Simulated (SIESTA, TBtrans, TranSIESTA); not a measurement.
**Green-function transport: Ag(111) with the stacking steps - + -**

A study of how the conductance of Ag(111) with the stacking steps - + - changes with the level of theory. The current runs along the third cell vector; the first and last atoms are layers of the leads.

Main program and level: SIESTA 5.4.2, TranSIESTA 5.4.2 and TBtrans 5.4.2; PBE, numerical atomic orbitals (DZP), PseudoDojo norm-conserving files converted to PSML; other levels are named step by step, in the first sound run; inputs show where later runs differ.

**1. Starting point**

The cell holds 16 atoms: 16 Ag. Cell: a = 2.934 Å, b = 2.934 Å, c = 38.336 Å, α = 90.0°, β = 90.0°, γ = 60.0°. Regions: left electrode layer, 3 atoms (3 Ag); scattering region, 10 atoms (10 Ag); right electrode layer, 3 atoms (3 Ag). The structure's axis is c.

Structure file:

```
Ag
1.0
     2.93449    0.00000    0.00000
     1.46725    2.54135    0.00000
     0.00000    0.00000   38.33606
Ag
16
Direct
  0.00000 0.00000 0.03125
  0.33333 0.33333 0.09375
  0.66667 0.66667 0.15625
  0.00000 0.00000 0.21875
  0.33333 0.33333 0.28125
  0.66667 0.66667 0.34375
  0.33333 0.33333 0.40625
  0.66667 0.66667 0.46875
  0.33333 0.33333 0.53125
  0.66667 0.66667 0.59375
  0.00000 0.00000 0.65625
  0.33333 0.33333 0.71875
  0.66667 0.66667 0.78125
  0.00000 0.00000 0.84375
  0.33333 0.33333 0.90625
  0.66667 0.66667 0.96875
```

**2. Bulk run of the lead**

The half-infinite leads enter through self-energies, which come from the Hamiltonian of one bulk principal layer. This run also gives the lead's Fermi level, to which the junction is matched.

ELEC.fdf reads:

```
SystemLabel ELEC
NumberOfAtoms 3
NumberOfSpecies 1
%block ChemicalSpeciesLabel
  1 47 Ag
%endblock ChemicalSpeciesLabel
LatticeConstant 1.0 Ang
%block LatticeVectors
  2.934493 0.000000 0.000000
  1.467247 2.541346 0.000000
  0.000000 0.000000 7.188011
%endblock LatticeVectors
AtomicCoordinatesFormat Ang
%block AtomicCoordinatesAndAtomicSpecies
  0.000000 0.000000 1.198002 1
  1.467247 0.847115 3.594005 1
  2.934493 1.694230 5.990009 1
%endblock AtomicCoordinatesAndAtomicSpecies
XC.Functional GGA
XC.Authors PBE
PAO.BasisSize DZP
PAO.EnergyShift 0.01 Ry
PAO.SplitNorm 0.15
Mesh.Cutoff 300 Ry
ElectronicTemperature 300 K
Spin non-polarized
MaxSCFIterations 200
SCF.MustConverge true
SCF.DM.Tolerance 0.0001
SCF.H.Tolerance 0.001 eV
SCF.Mixer.Method Pulay
SCF.Mixer.Weight 0.05
SCF.Mixer.History 10
WriteMullikenPop 1
%block kgrid.MonkhorstPack
  10 0 0 0.0
  0 10 0 0.0
  0 0 14 0.0
%endblock kgrid.MonkhorstPack
Diag.ParallelOverK true
TS.HS.Save true
TS.DE.Save true
```

Started as:

```sh
$ OMP_NUM_THREADS=1 mpirun -n 4 siesta ELEC.fdf > dzp.lead.out
```

The log of the run:

```text
[set-up: chosen lines alone; mixer, timer, moment and ruler lines and repeats of a warning are left out throughout]
                           *  WELCOME TO SIESTA  *
reinit: Reading from file ELEC.fdf
reinit: System Label: ELEC
Semicore shell(s) with  8 electrons included in the valence for Ag
%block PAO.Basis                 # Define Basis set
# WARNING: This information might be incomplete!
Ag                    5                    # Species label, number of l-shells
 n=4   0   1                         # n, l, Nzeta
   2.481
   1.000
 n=5   0   2                         # n, l, Nzeta
   6.899      5.057
   1.000      1.000
 n=4   1   1                         # n, l, Nzeta
   2.799
   1.000
 n=5   1   1                         # n, l, Nzeta
   6.899
   1.000
 n=4   2   2                         # n, l, Nzeta
   4.369      2.859
   1.000      1.000
%endblock PAO.Basis
siesta: System type = bulk
initatomlists: Number of atoms, orbitals, and projectors:      3    57    54
redata: Spin configuration                          = none
redata: Mesh Cutoff                                 =   300.0000 Ry
redata: Max. number of SCF Iter                     =      200
Total number of electrons:    57.000000
siesta: k-grid: Number of k-points = 760
Attempting to read DM from file... Failed...
InitMesh: MESH = 30 x 30 x 80 = 72000
InitMesh: Mesh cutoff (required, used) =   300.000   342.345 Ry
[...]
iscf     Eharris(eV)        E_KS(eV)     FreeEng(eV)     dDmax    Ef(eV) dHmax(eV)
   scf:    1   -12609.992095   -12638.371466   -12638.375308  1.349223 -0.303037 13.182233
   scf:    2   -12645.039118   -12641.787698   -12641.791225  0.179071 -0.604562 11.370322
   scf:    3   -12655.484517   -12651.381116   -12651.382944  0.856052 -1.965038  0.532763
   scf:    4   -12651.155062   -12651.314077   -12651.316139  0.082569 -2.120808  0.960460
   scf:    5   -12651.437263   -12651.393599   -12651.395409  0.107363 -2.164997  0.157018
   scf:    6   -12651.392949   -12651.394383   -12651.396178  0.011278 -2.122913  0.090804
   scf:    7   -12651.394932   -12651.394672   -12651.396470  0.001655 -2.125541  0.065088
   scf:    8   -12651.394975   -12651.394832   -12651.396634  0.001727 -2.126657  0.045880
   scf:    9   -12651.395044   -12651.394978   -12651.396785  0.002716 -2.131169  0.002835
mix: Pulay -- inversion failed, > SVD [rank/size] 3 / 8
   scf:   10   -12651.394978   -12651.394978   -12651.396786  0.000058 -2.131390  0.001565
   scf:   11   -12651.394978   -12651.394978   -12651.396786  0.000017 -2.131394  0.001403
   scf:   12   -12651.394978   -12651.394978   -12651.396786  0.000023 -2.131377  0.001294
   scf:   13   -12651.394978   -12651.394978   -12651.396786  0.000130 -2.131423  0.000028
   scf:   14   -12651.394978   -12651.394978   -12651.396786  0.000000 -2.131423  0.000027
SCF Convergence by DM+H criterion
max |DM_out - DM_in|         :     0.0000003098
max |H_out - H_in|      (eV) :     0.0000267198
SCF cycle converged after 14 iterations
[...]
siesta: E_KS(eV) =           -12651.3950
[...]
Max    0.001372    constrained
[...]
siesta: Final energy (eV):
siesta:  Band Struct. =   -1807.171453
siesta:       Kinetic =    4323.185322
siesta:       Hartree =    2980.725958
siesta:         Edftu =       0.000000
siesta:       Eso     =       0.000000
siesta:    Ext. field =       0.000000
siesta:         Exch. =   -1786.315010
siesta:         Corr. =    -103.403201
siesta:     Bulk bias =       0.000000
siesta:   Exch.-corr. =   -1889.718211
siesta:  Ion-electron =  -10510.199583
siesta:       Ion-ion =   -7555.388464
siesta:       Ekinion =       0.000000
siesta: D3 dispersion =       0.000000
siesta:         Total =  -12651.394978
siesta:         Fermi =      -2.131423
[...]
WARNING: BASIS_ENTHALPY and BASIS_HARRIS_ENTHALPY files are deprecated. They will be removed in future releases.
[...]
Mulliken Atomic Populations:
Atom #   charge [q] valence [e]  Species
     1     0.000044   18.999956  Ag
     2    -0.000089   19.000089  Ag
     3     0.000044   18.999956  Ag
--------------------
 Total     0.000000
[...]
Job completed
Job completed
```

The job ended after 9.9 s (4 MPI ranks of Arm Neoverse V2, shared host; peak memory 0.66 GiB).

This step gave:

- free energy: -12651.3968 eV
- Fermi energy: -2.131 eV
- orbitals: 57
- largest coupling past the next principal layer: 0 eV

SIESTA lists orbital radii in bohr. The longest on the lead's atoms, 6.90 bohr, is 3.65 Å, so two such orbitals overlap up to 7.30 Å; the nearest atoms of layers two apart are 9.73 Å apart. The projectors of the pseudopotentials let the Hamiltonian reach a little farther than the overlap.

The open system couples each principal layer to its neighbours alone. The stored Hamiltonian has no element past the next layer.

**3. The junction at zero bias, case PBE, DZP**

This step: PBE, numerical atomic orbitals (DZP), PseudoDojo norm-conserving files converted to PSML; open system by non-equilibrium Green functions (TranSIESTA 5.4.2).

The scattering region is made self-consistent with the leads attached; the density comes from a contour in the complex plane, and the charge is free to flow in or out.

DEV.fdf reads:

```
SystemLabel DEV
NumberOfAtoms 16
NumberOfSpecies 1
%block ChemicalSpeciesLabel
  1 47 Ag
%endblock ChemicalSpeciesLabel
LatticeConstant 1.0 Ang
%block LatticeVectors
  2.934493 0.000000 0.000000
  1.467247 2.541346 0.000000
  0.000000 0.000000 38.336058
%endblock LatticeVectors
AtomicCoordinatesFormat Ang
%block AtomicCoordinatesAndAtomicSpecies
  0.000000 0.000000 1.198002 1
  1.467247 0.847115 3.594005 1
  2.934493 1.694230 5.990009 1
  0.000000 0.000000 8.386013 1
  1.467247 0.847115 10.782016 1
  2.934493 1.694230 13.178020 1
  1.467247 0.847115 15.574024 1
  2.934493 1.694230 17.970027 1
  1.467247 0.847115 20.366031 1
  2.934493 1.694230 22.762034 1
  0.000000 0.000000 25.158038 1
  1.467247 0.847115 27.554042 1
  2.934493 1.694230 29.950045 1
  0.000000 0.000000 32.346049 1
  1.467247 0.847115 34.742052 1
  2.934493 1.694230 37.138056 1
%endblock AtomicCoordinatesAndAtomicSpecies
XC.Functional GGA
XC.Authors PBE
PAO.BasisSize DZP
PAO.EnergyShift 0.01 Ry
PAO.SplitNorm 0.15
Mesh.Cutoff 300 Ry
ElectronicTemperature 300 K
Spin non-polarized
MaxSCFIterations 200
SCF.MustConverge true
SCF.DM.Tolerance 0.002
SCF.H.Tolerance 0.03 eV
TS.SCF.DM.Tolerance 0.0001
TS.SCF.H.Tolerance 2.205e-04 Ry
SCF.Mixer.Method Pulay
SCF.Mixer.Weight 0.05
SCF.Mixer.History 10
WriteMullikenPop 1
%block kgrid.MonkhorstPack
  10 0 0 0.0
  0 10 0 0.0
  0 0 2 0.0
%endblock kgrid.MonkhorstPack
%block TS.Elecs
  Left
  Right
%endblock TS.Elecs
%block TS.Elec.Left
  HS ELEC.TSHS
  DM-init bulk
  chemical-potential Left
  semi-inf-direction -A3
  electrode-position 1
  bulk true
  Eta 0.0001 eV
  Out-of-core true
  tbt.Out-of-core false
%endblock TS.Elec.Left
%block TS.Elec.Right
  HS ELEC.TSHS
  DM-init bulk
  chemical-potential Right
  semi-inf-direction +A3
  electrode-position end -1
  bulk true
  Eta 0.0001 eV
  Out-of-core true
  tbt.Out-of-core false
%endblock TS.Elec.Right
%block TS.ChemPots
  Left
  Right
%endblock TS.ChemPots
%block TS.ChemPot.Left
  mu V/2
  contour.eq
    begin
      C-Left
      T-Left
    end
%endblock TS.ChemPot.Left
%block TS.Contour.C-Left
  part circle
  from -110.0 eV + V/2 to -10 kT + V/2
  points 40
  method g-legendre
%endblock TS.Contour.C-Left
%block TS.Contour.T-Left
  part tail
  from prev to inf
  points 10
  method g-fermi
%endblock TS.Contour.T-Left
%block TS.ChemPot.Right
  mu -V/2
  contour.eq
    begin
      C-Right
      T-Right
    end
%endblock TS.ChemPot.Right
%block TS.Contour.C-Right
  part circle
  from -110.0 eV - V/2 to -10 kT - V/2
  points 40
  method g-legendre
%endblock TS.Contour.C-Right
%block TS.Contour.T-Right
  part tail
  from prev to inf
  points 10
  method g-fermi
%endblock TS.Contour.T-Right
TS.Elecs.Neglect.Principal true
TS.Contours.Eq.Pole 2.5 eV
%block TS.Contours.nEq
  neq
%endblock TS.Contours.nEq
%block TS.Contour.nEq.neq
  part line
  from -|V|/2 - 5 kT to |V|/2 + 5 kT
  delta 0.02 eV
  method mid-rule
%endblock TS.Contour.nEq.neq
Diag.ParallelOverK true
SaveElectrostaticPotential true
DM.UseSaveDM true
SolutionMethod transiesta
TS.Voltage 0 eV
TS.SCF.dQ.Converge false
TS.Contours.nEq.Eta 0.005 eV
```

Started as:

```sh
$ OMP_NUM_THREADS=1 mpirun -n 4 siesta DEV.fdf > dzp.scf0.out
```

The log of the run:

```text
[set-up: chosen lines alone; mixer, timer, moment and ruler lines and repeats of a warning are left out throughout]
                           *  WELCOME TO SIESTA  *
reinit: Reading from file DEV.fdf
reinit: System Label: DEV
Semicore shell(s) with  8 electrons included in the valence for Ag
# WARNING: This information might be incomplete!
siesta: System type = bulk
initatomlists: Number of atoms, orbitals, and projectors:     16   304   288
redata: Spin configuration                          = none
redata: Mesh Cutoff                                 =   300.0000 Ry
redata: Max. number of SCF Iter                     =      200
Total number of electrons:   304.000000
siesta: k-grid: Number of k-points = 116
Electrode: Left has very few k-points in the semi-infinite direction, at least 20 is recommended.
ts: Voltage                                         =    0.0000 Volts
ts: Electronic temperature                          =  300.000000 K
ts: Solution method                                 =    BTD
ts:           >> Electrodes <<
ts: >> Left
ts:   Semi-infinite direction for electrode         = negative wrt. E3
ts:   Chemical shift                                =    0.000000 eV
ts:   Electronic temperature                        =  300.000000 K
ts:   Bulk H, S in electrode region                 =    T
ts: >> Right
ts:   Semi-infinite direction for electrode         = positive wrt. E3
ts:   Chemical shift                                =    0.000000 eV
ts:   Electronic temperature                        =  300.000000 K
ts:   Bulk H, S in electrode region                 =    T
ts:            >> Residual contour <<
ts:    Number of poles                              =   16
ts:          >> Equilibrium contour <<
 Left principal cell is perfect!
 Right principal cell is perfect!
Attempting to read DM, EDM from TSDE file... Failed...
Attempting to read DM from file... Failed...
transiesta: Initialization run using siesta
InitMesh: MESH = 30 x 30 x 400 = 360000
InitMesh: Mesh cutoff (required, used) =   300.000   300.890 Ry
[...]
iscf     Eharris(eV)        E_KS(eV)     FreeEng(eV)     dDmax    Ef(eV) dHmax(eV)
   scf:    1   -67250.157435   -67403.568401   -67403.592225  1.411835 -0.324616 16.222507
   scf:    2   -67282.458186   -67374.158647   -67374.176247  0.186269 -0.361396143.575416
   scf:    3   -67408.649659   -67392.425726   -67392.443646  0.009316 -0.467103117.086833
   scf:    4   -67448.860143   -67437.888993   -67437.907124  0.208855 -1.074836 24.508273
   scf:    5   -67445.997662   -67458.804940   -67458.814292  0.690579 -3.174562 72.322594
   scf:    6   -67472.618495   -67466.346869   -67466.356474  0.024911 -3.153691 51.194778
   scf:    7   -67475.183516   -67471.422318   -67471.432635  0.020177 -3.133471 29.990803
   scf:    8   -67473.689647   -67472.650225   -67472.660581  0.004906 -3.123785 21.907500
   scf:    9   -67472.483376   -67472.567386   -67472.577740  0.000414 -3.124125 22.538852
   scf:   10   -67474.399594   -67474.030326   -67474.040892  0.015670 -3.178482  3.116464
   scf:   11   -67467.345605   -67471.975320   -67471.986444  0.019945 -3.184378 26.774716
   scf:   12   -67474.076962   -67474.063584   -67474.074210  0.015148 -3.164381  0.446915
   scf:   13   -67473.926461   -67474.018439   -67474.028894  0.027559 -3.243319  3.801885
   scf:   14   -67473.910049   -67474.033803   -67474.044155  0.009752 -3.234905  3.154126
   scf:   15   -67473.990685   -67474.013451   -67474.023733  0.004259 -3.255230  4.059249
   scf:   16   -67474.044591   -67474.029831   -67474.040114  0.002611 -3.258915  3.305357
   scf:   17   -67474.051013   -67474.040888   -67474.051177  0.001533 -3.260437  2.789444
   scf:   18   -67474.075086   -67474.061627   -67474.071950  0.001909 -3.262537  1.354145
   scf:   19   -67474.068587   -67474.065647   -67474.075981  0.000963 -3.264755  0.786447
   scf:   20   -67474.065701   -67474.067389   -67474.077749  0.001537 -3.267129  0.248912
   scf:   21   -67474.067714   -67474.067614   -67474.077974  0.000691 -3.265490  0.064258
   scf:   22   -67474.067629   -67474.067629   -67474.077991  0.000398 -3.264133  0.002521
SCF Convergence by DM+H criterion
max |DM_out - DM_in|         :     0.0003975011
max |H_out - H_in|      (eV) :     0.0025208303
SCF cycle converged after 22 iterations
[...]
*  WELCOME TO TRANSIESTA  *
[...]
transiesta: Initializing bulk DM in electrodes.
[...]
transiesta: Charge distribution, target =    304.00000
Total charge                  [Q]  :    303.99773
Device                        [D]  :    189.72661
Left                          [E1] :    56.72443
Left                 / device [C1] :     0.27335
Right                         [E2] :    56.72443
Right                / device [C2] :     0.27334
Other                         [O]  :      0.27557
Excess charge                [dQ]  : -2.27111E-03
ts-q:         D        E1        C1        E2        C2         dQ
ts-q:   189.662    56.724     0.207    56.724     0.221 -0.186E+00
[...]
iscf     Eharris(eV)        E_KS(eV)     FreeEng(eV)     dDmax    Ef(eV) dHmax(eV)
ts-scf:    1   -75795.085625   -75797.721461   -75797.721461  0.035978 -3.264133  2.796001
ts-q:   189.638    56.724     0.398    56.724     0.325  0.854E-01
ts-scf:    2   -75802.967248   -75800.794253   -75800.794253  0.099109 -3.264133 21.225306
ts-q:   189.785    56.724     0.373    56.724     0.353  0.235E+00
ts-scf:    3   -75804.366941   -75802.554045   -75802.554045  0.025423 -3.264133 10.569931
ts-q:   189.776    56.724     0.345    56.724     0.261  0.106E+00
ts-scf:    4   -75797.761529   -75800.583965   -75800.583965  0.046436 -3.264133  8.152926
ts-q:   189.728    56.724     0.279    56.724     0.280  0.117E-01
ts-scf:    5   -75799.086940   -75800.157966   -75800.157966  0.034126 -3.264133  0.838085
ts-q:   189.727    56.724     0.272    56.724     0.273 -0.358E-02
ts-scf:    6   -75799.682309   -75799.930922   -75799.930922  0.003518 -3.264133  0.057285
ts-q:   189.726    56.724     0.273    56.724     0.273 -0.460E-02
ts-scf:    7   -75799.947225   -75799.939691   -75799.939691  0.000373 -3.264133  0.075618
ts-q:   189.726    56.724     0.273    56.724     0.273 -0.321E-02
ts-scf:    8   -75799.990015   -75799.964100   -75799.964100  0.000477 -3.264133  0.012577
ts-q:   189.726    56.724     0.274    56.724     0.275 -0.680E-03
ts-scf:    9   -75800.061524   -75800.011400   -75800.011400  0.000706 -3.264133  0.109663
ts-q:   189.726    56.724     0.274    56.724     0.274 -0.222E-02
ts-scf:   10   -75799.960875   -75799.987032   -75799.987032  0.000452 -3.264133  0.033716
ts-q:   189.725    56.724     0.273    56.724     0.273 -0.401E-02
ts-scf:   11   -75799.928162   -75799.958611   -75799.958611  0.000537 -3.264133  0.058356
ts-q:   189.725    56.724     0.273    56.724     0.274 -0.325E-02
ts-scf:   12   -75799.983819   -75799.970801   -75799.970801  0.000262 -3.264133  0.013352
ts-q:   189.725    56.724     0.274    56.724     0.274 -0.296E-02
ts-scf:   13   -75799.979039   -75799.974755   -75799.974755  0.000072 -3.264133  0.002612
SCF Convergence by DM+H criterion
max |DM_out - DM_in|         :     0.0000723218
max |H_out - H_in|      (eV) :     0.0026123320
     Q(TS) - Q(dev)          :    -0.0029561153
SCF cycle converged after 13 iterations
[...]
siesta: E_KS(eV) =           -67474.0020
[...]
Max    0.079467    constrained
[...]
Max    0.051193    constrained
[...]
transiesta: Charge distribution, target =    304.00000
Total charge                  [Q]  :    303.99704
Device                        [D]  :    189.72541
Left                          [E1] :    56.72443
Left                 / device [C1] :     0.27352
Right                         [E2] :    56.72443
Right                / device [C2] :     0.27368
Other                         [O]  :      0.27557
Excess charge                [dQ]  : -2.95612E-03
[...]
siesta: Final energy (eV):
siesta:  Band Struct. =   -9977.043427
siesta:       Kinetic =   23057.796344
siesta:       Hartree =   15558.776080
siesta:         Edftu =       0.000000
siesta:       Eso     =       0.000000
siesta:    Ext. field =       0.000000
siesta:         Exch. =   -9527.173025
siesta:         Corr. =    -551.477051
siesta:     Bulk bias =       0.000000
siesta:   Exch.-corr. =  -10078.650076
siesta:  Ion-electron =  -55716.977889
siesta:       Ion-ion =  -40294.946447
siesta:       Ekinion =       0.000000
siesta: D3 dispersion =       0.000000
siesta:         Total =  -67474.001989
ts:         E-dN  =       0.000000
ts:     Band Stru =   -6232.401570
ts:       Kinetic =   14414.198636
ts:      Ion-elec =  -55399.352948
ts:         Total =  -75799.974755
siesta:         Fermi =      -3.264133
siesta: Atomic forces (eV/Ang):
siesta:      1   -0.000000   -0.000000   -0.000679
siesta:      2    0.000000    0.000001   -0.001812
siesta:      3   -0.000002   -0.000000    0.074556
siesta:      4   -0.000000   -0.000001    0.051193
siesta:      5   -0.000001    0.000000    0.015049
siesta:      6   -0.000016   -0.000008    0.018127
siesta:      7    0.000015    0.000009    0.001133
siesta:      8   -0.000016   -0.000008   -0.001356
siesta:      9    0.000016    0.000009   -0.017517
siesta:     10    0.000001    0.000002   -0.014531
siesta:     11    0.000000   -0.000001   -0.003054
siesta:     12   -0.000001    0.000000   -0.000803
siesta:     13    0.000001    0.000001   -0.042243
siesta:     14    0.000003    0.000001   -0.079467
siesta:     15   -0.000001   -0.000000    0.000712
siesta:     16    0.000000    0.000001    0.000688
siesta: ----------------------------------------
siesta:    Tot   -0.000001    0.000006   -0.000004
[...]
WARNING: BASIS_ENTHALPY and BASIS_HARRIS_ENTHALPY files are deprecated. They will be removed in future releases.
[...]
Mulliken Atomic Populations:
Atom #   charge [q] valence [e]  Species
     1     0.000044   18.999956  Ag
     2    -0.000096   19.000096  Ag
     3     0.001076   18.998924  Ag
     4    -0.002659   19.002659  Ag
     5     0.006724   18.993276  Ag
     6    -0.004780   19.004780  Ag
     7     0.000983   18.999017  Ag
     8     0.001005   18.998995  Ag
     9    -0.004796   19.004796  Ag
    10     0.006709   18.993291  Ag
    11    -0.002141   19.002141  Ag
    12     0.000114   18.999886  Ag
    13    -0.000171   19.000171  Ag
    14     0.000984   18.999016  Ag
    15    -0.000084   19.000084  Ag
    16     0.000044   18.999956  Ag
--------------------
 Total     0.002956
[...]
Job completed
Job completed
```

Run time: 2.3 min. Hardware: 4 MPI ranks; peak memory 0.9 GiB.

Numbers from this step:

```yaml
orbitals: 304
excess_charge_of_the_open_region: -0.00296 e
```

The open region is not held to a fixed charge; it ends 0.0030 electron under neutrality, which is small.

(Continued in part 2 of 5.)

[Logs are printed without paths, hosts, clocks, repeated set-up lines and the standing remarks that a program may print on its own settings, such as how far it seeks lower states.]

[Hosts, paths, dates, database ids (printed as entryN), source tags and the programs' standing remarks are cut or masked in the printed files.]

[The hand estimate by Mott's formula is printed only where it lies within 25 % of the full integral.]
